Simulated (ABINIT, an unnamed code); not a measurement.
# How the form of the self-energy moves the gap of AlGaP2 (zincblende [001] superlattice) (P-4m2), part 2 of 2

How much does the gap of AlGaP2 (zincblende [001] superlattice) (P-4m2) depend on the approximation to the self-energy?

ABINIT 10.8.3; LDA and many-body steps on it, plane waves. Known limits of the many-body steps: not at the basis limit; no spin-orbit coupling; coarse k mesh.

So far. Step 4 (G0W0, Godby-Needs plasmon pole): The gap on the mesh goes from 1.44 eV to 2.27 eV, a correction of +0.83 eV. Step 5 (G0W0, von der Linden-Horsch plasmon pole): Against G0W0 in ABINIT (4×4×4 mesh, 128 bands, screening to 176.9 eV, Godby-Needs plasmon pole), the gap moves by +0.018 eV.

The structure was built from a prototype and need not be the compound's stable phase.

## (6) G0W0, Hybertsen-Louie plasmon pole

Level of this step: G0W0 on LDA, plane waves, norm-conserving pseudopotentials (ABINIT).

Contents of run.abi:

```
acell 3*1.0 Angstrom
rprim 
  3.831797478269 -0.000000000000 -0.000000000000
  -0.000000000000 3.831797478269 0.000000000000
  -0.000000000000 0.000000000000 5.404841216857
ntypat 3
znucl 31 15 13
natom 4
typat 1 2 3 2
xred 
  0.000000000000 0.000000000000 0.125000000000
  0.500000000000 0.000000000000 0.374249172141
  0.500000000000 0.500000000000 0.625000000000
  0.000000000000 0.500000000000 0.875750827859
pp_dirpath "pseudos"
pseudos "Ga.upf, P.upf, Al.upf"
ecut 45
ngkpt 4 4 4
nshiftk 1
shiftk 0 0 0
kptopt 1
chksymbreak 0
istwfk *1
occopt 1
irdwfk 1
optdriver 4
nband 128
gwcalctyp 0
ecutsigx 45
symsigma 1
nkptgw 2
kptgw 
  0.0000000000 0.0000000000 0.0000000000
  0.5000000000 0.5000000000 0.0000000000
bdgw 
  16 19
  15 19
ecuteps 6.5
irdscr 1
ppmodel 2
indata_prefix "in"
outdata_prefix "out"
tmpdata_prefix "tmp"
```

Run with:

```bash
OMP_NUM_THREADS=1 mpirun -n 4 abinit run.abi > log
```

Numbers of over 12 decimals in the logs are rounded to 6 here.

Log:

```text
.Version 10.8.3 of ABINIT. v10.8.2 released Aug 2026.

 Symmetries : space group P-4 m 2 (#115); Bravais tP (primitive tetrag.)
[... echo of the input left out ...]
== DATASET  1 ==================================================================
-   mpi_nproc: 4, omp_nthreads: 1 (-1 if OMP is not activated)

--- !DatasetInfo
iteration_state: {dtset: 1, }
dimensions: {natom: 4, nkpt: 18, mband: 128, nsppol: 1, nspinor: 1, nspden: 1, mpw: 7774, }
cutoff_energies: {ecut:  45.0, pawecutdg:  -1.0, }
[...]
Band     E0 <VxcDFT>   SigX SigC(E0)      Z dSigC/dE  Sig(E)    E-E0       E
[...]
18   6.236  -9.313  -5.401  -3.851   0.849  -0.177  -9.262   0.051   6.287
       19   6.236  -9.313  -5.401  -3.851   0.849  -0.177  -9.262   0.051   6.287

== END DATASET(S) ==============================================================
================================================================================

 -outvars: echo values of variables after computation  --------
           etotal      0.0000000000E+00
            nband         128
             nkpt          18
          spgroup         115
 [... the other variables as echoed above ...]

 Calculation completed.
```

Numbers from this step:

```yaml
g0w0_gap_on_the_points_computed: 2.448 eV
starting_gap_on_the_mesh: 1.440 eV
k_of_the_valence_top: 0, 0, 0
k_of_the_conduction_bottom: 0.5, 0.5, 0
least_direct_g0w0_gap_on_the_computed_points: 2.496 eV
```

Against G0W0 in ABINIT (4×4×4 mesh, 128 bands, screening to 176.9 eV, Godby-Needs plasmon pole), the gap moves by +0.178 eV.

## (7) One-shot Hartree-Fock

This step: one-shot Hartree-Fock on LDA, plane waves, norm-conserving pseudopotentials.

Edit run.abi of step 6 so:

```diff
@@ -26,4 +26,4 @@
 optdriver 4
-nband 128
-gwcalctyp 0
+nband 21
+gwcalctyp 5
 ecutsigx 45
@@ -37,5 +37,4 @@
   15 19
-ecuteps 6.5
-irdscr 1
-ppmodel 2
+ixc_sigma 40
+fftgw 31
 indata_prefix "in"
```

Log:

```text
.Version 10.8.3 of ABINIT. v10.8.2 released Aug 2026.

 Symmetries : space group P-4 m 2 (#115); Bravais tP (primitive tetrag.)
[... echo of the input left out ...]
== DATASET  1 ==================================================================
-   mpi_nproc: 4, omp_nthreads: 1 (-1 if OMP is not activated)

--- !DatasetInfo
iteration_state: {dtset: 1, }
dimensions: {natom: 4, nkpt: 18, mband: 21, nsppol: 1, nspinor: 1, nspden: 1, mpw: 7774, }
cutoff_energies: {ecut:  45.0, pawecutdg:  -1.0, }
[...]
Band     E0 <VxcDFT>   SigX SigC(E0)      Z dSigC/dE  Sig(E)    E-E0       E
[...]
18   6.236  -9.313  -5.401   0.000   1.000   0.000  -5.401   3.912  10.147
       19   6.236  -9.313  -5.401   0.000   1.000   0.000  -5.401   3.912  10.147

== END DATASET(S) ==============================================================
================================================================================

 -outvars: echo values of variables after computation  --------
           etotal      0.0000000000E+00
            nband          21
             nkpt          18
          spgroup         115
 [... the other variables as echoed above ...]

 Calculation completed.
```

This step gave:

```yaml
quasiparticle_gap_on_the_points_computed: 7.406 eV
starting_gap_on_the_mesh: 1.440 eV
k_of_the_valence_top: 0, 0, 0
k_of_the_conduction_bottom: 0.5, 0.5, 0
least_direct_quasiparticle_gap_on_the_computed_points: 7.5 eV
```

Against G0W0 in ABINIT (4×4×4 mesh, 128 bands, screening to 176.9 eV, Godby-Needs plasmon pole), the gap moves by +5.136 eV.

## (8) Side by side

```
                                     run   mesh  bands  screening cutoff (eV)  DFT gap (eV)  gap on the mesh (eV)  direct (eV)  ε∞ used
          G0W0, Godby-Needs plasmon pole  4×4×4    128                  176.9         1.440                 2.270        2.317    11.06
G0W0, von der Linden-Horsch plasmon pole  4×4×4    128                  176.9         1.440                 2.288        2.343    11.06
      G0W0, Hybertsen-Louie plasmon pole  4×4×4    128                  176.9         1.440                 2.448        2.496    11.06
                   one-shot Hartree-Fock  4×4×4      -                      -         1.440                 7.406        7.500        -
```

## (9) Results

| Quantity | Value |
| --- | --- |
| G0W0, Godby-Needs plasmon pole | 2.270 eV |
| G0W0, von der Linden-Horsch plasmon pole | 2.288 eV |
| G0W0, Hybertsen-Louie plasmon pole | 2.448 eV |
| one-shot Hartree-Fock | 7.406 eV |
| known limits | not at the basis limit; no spin-orbit coupling; coarse k mesh |

What this shows: G0W0, von der Linden-Horsch plasmon pole: +0.018 eV against G0W0, Godby-Needs plasmon pole. G0W0, Hybertsen-Louie plasmon pole: +0.178 eV against G0W0, Godby-Needs plasmon pole. One-shot Hartree-Fock: +5.136 eV against G0W0, Godby-Needs plasmon pole. Bare exchange alone opens the gap to 7.41 eV; against G0W0, correlation takes back 5.14 eV. Bands and cutoff are finite, so the gap is not at the basis limit. The miss can reach some tenths of an eV and take either sign; the mesh is an error of its own. In the G0W0 runs levels were corrected at 2 k points alone, so a gap called «on the mesh» is the least over those, and an edge elsewhere would be missed. The 4×4×4 mesh is coarse for this cell, which bears on the long-range parts of exchange and screening. The many-body steps are scalar-relativistic: spin-orbit coupling is not in them.

[Paths, hosts, dates, memory and timing lines, banners, echoed tables and standing remarks are left out of the program output.]

[Logs are printed without paths, hosts, clocks, repeated set-up lines and the standing remarks that a program may print on its own settings, such as how far it seeks lower states.]

[Runs of the session that timed out or met a known fault of the program may be left out.]

[Hosts, paths, dates, database ids (printed as entryN), source tags and the programs' standing remarks are cut or masked in the printed files.]

[G0W0 gaps are taken among the corrected bands and points alone; a level outside them can change the order at an edge.]

[Where the unnamed code stands beside ABINIT at settings called matched, ABINIT's density can come from a denser mesh and the files from another edition; pairs whose starting gaps differed by over 0.03 eV were left out, so agreement reads better than it is.]
